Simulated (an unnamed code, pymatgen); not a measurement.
# Powder pattern of ScSI

Space group P4/nmm (no. 129, origin choice 1), a = 4.8317 Å, c = 6.8325 Å.

```
site  atom    x    y       z
  2a     I  1/2  1/2       0
  2c    Sc  1/2    0  0.3254
  2b     S  1/2  1/2     1/2
```

A made-up structure: cell and coordinates come from a PBE relaxation of a made-up starting structure.

Q: Which lines appear with Cu Kα (mean) X-rays, λ = 1.54184 Å between 5° and 75°, and how strong are they (lines of intensity 0.5 or more; no thermal factor)?

```tsv
2θ (°)	d (Å)	I	hkl
12.957	6.8325	43.8	001
22.539	3.9449	18.5	101
26.082	3.4165	49.8	110
26.084	3.4162	33.9	002
29.225	3.0558	71.3	111
32.088	2.7894	6.0	102
37.218	2.4158	60.6	200
37.220	2.4157	100.0	112
39.568	2.2776	13.2	201
39.570	2.2775	11.6	003
43.949	2.0602	5.6	211
46.014	1.9725	27.7	202
48.009	1.8950	3.7	113
49.941	1.8262	3.1	212
53.653	1.7082	20.0	220
53.657	1.7081	5.2	004
55.444	1.6572	5.2	221
55.446	1.6572	17.0	203
57.201	1.6104	1.3	104
58.916	1.5676	1.1	301
60.604	1.5279	9.1	310
60.605	1.5279	12.1	222
60.608	1.5278	20.0	114
62.265	1.4911	16.6	311
63.902	1.4568	0.7	302
67.108	1.3948	33.3	312
67.111	1.3947	10.5	204
68.684	1.3666	8.8	223
68.687	1.3665	0.5	005
70.243	1.3400	1.4	214
71.782	1.3150	1.1	321
74.830	1.2688	2.2	313
74.834	1.2688	5.7	115
```

The strongest lines are 112 at 37.22°, 111 at 29.23° and 200 at 37.22°. These are simulated lines (pymatgen; kinematic powder X-ray diffraction, neutral independent atoms without anomalous dispersion, Lorentz-polarisation factor of an unpolarised beam without monochromator).

Intensity goes as |F|² × multiplicity × Lorentz-polarisation factor, with F = Σ f exp(−B s²) × Σ exp 2πi(hx + ky + lz) over the elements, s = sin θ/λ (f in electrons):

| hkl | s (Å⁻¹) | I: f·T × phase sum | Sc: f·T × phase sum | S: f·T × phase sum | abs F | m | LP | I |
| --- | --- | --- | --- | --- | --- | --- | --- | --- |
| 112 | 0.207 | 41.92 × (2.00) | 14.92 × (1.17) | 10.93 × (2.00) | 123.1 | 8 | 16.9 | 100.0 |
| 113 | 0.264 | 38.57 × (2.00) | 13.32 × (-1.98) | 9.66 × (-2.00) | 31.5 | 8 | 9.6 | 3.7 |
| 200 | 0.207 | 41.92 × (2.00) | 14.92 × (2.00) | 10.93 × (2.00) | 135.5 | 4 | 16.9 | 60.6 |

For 112, |F| is 91 % of what all atoms in phase would give; for 113 it is 26 %.

Predict the lines for neutrons of λ = 2.52 Å, 0° to 120° (lines of intensity 1 or more), with no thermal factor.

```tsv
2θ (°)	d (Å)	I	hkl
21.254	6.8325	6.1	001
37.253	3.9449	100.0	101
43.283	3.4165	5.5	110
48.703	3.0558	33.7	111
53.706	2.7894	44.2	102
62.874	2.4158	72.6	200
62.876	2.4157	81.6	112
67.174	2.2776	3.2	201
67.179	2.2775	16.9	003
75.409	2.0602	65.3	211
83.348	1.8950	23.1	113
87.256	1.8262	46.7	212
95.054	1.7082	45.8	220
98.981	1.6572	2.2	221
98.986	1.6572	45.8	203
102.960	1.6104	28.8	104
106.985	1.5676	25.1	301
106.990	1.5675	1.4	213
111.108	1.5279	3.6	310
111.118	1.5278	30.4	114
115.350	1.4911	27.3	311
119.747	1.4568	21.4	302
```

The strongest lines are 101 at 37.25°, 112 at 62.88° and 200 at 62.87°. Calculated with pymatgen: kinematic powder neutron diffraction, constant wavelength, bound coherent scattering lengths of natural elements, Lorentz factor 1/(sin² θ cos θ), nuclear scattering alone.

Intensity goes as |F|² × multiplicity × Lorentz factor, with F = Σ b exp(−B s²) × Σ exp 2πi(hx + ky + lz) over the elements, s = sin θ/λ (b in fm):

| hkl | s (Å⁻¹) | I: b·T × phase sum | Sc: b·T × phase sum | S: b·T × phase sum | abs F | m | L | I |
| --- | --- | --- | --- | --- | --- | --- | --- | --- |
| 101 | 0.127 | 5.28 × (0.00) | 12.29 × (0.00-1.78i) | 2.85 × (0.00) | 21.9 | 8 | 10.3 | 100.0 |
| 200 | 0.207 | 5.28 × (2.00) | 12.29 × (2.00) | 2.85 × (2.00) | 40.8 | 4 | 4.3 | 72.6 |
| 221 | 0.302 | 5.28 × (2.00) | 12.29 × (-0.91) | 2.85 × (-2.00) | 6.3 | 8 | 2.7 | 2.2 |

For 101, |F| is 54 % of what all atoms in phase would give; for 221 it is 16 %.

Scattering powers: I Z = 53, b = 5.28 fm, Sc Z = 21, b = 12.29 fm and S Z = 16, b = 2.847 fm.

Measured cost of the runs behind these results (ScSI), all on 4 threads of AMD EPYC 9B45 (Zen 5), shared host:

| program | run | level | atoms | k-mesh | cutoff | wall time |
| --- | --- | --- | --- | --- | --- | --- |
| pymatgen | X-ray powder pattern | – | – | – | – | 0.78 s |
| pymatgen | neutron powder pattern | – | – | – | – | 0.78 s |
| unnamed code | cell relaxation | PBE | 6 | 5×5×4 | 420 eV | 6.5 s |

[Logs are printed without paths, hosts, clocks, repeated set-up lines and the standing remarks that a program may print on its own settings, such as how far it seeks lower states.]

[A formula made up here can match a known compound.]
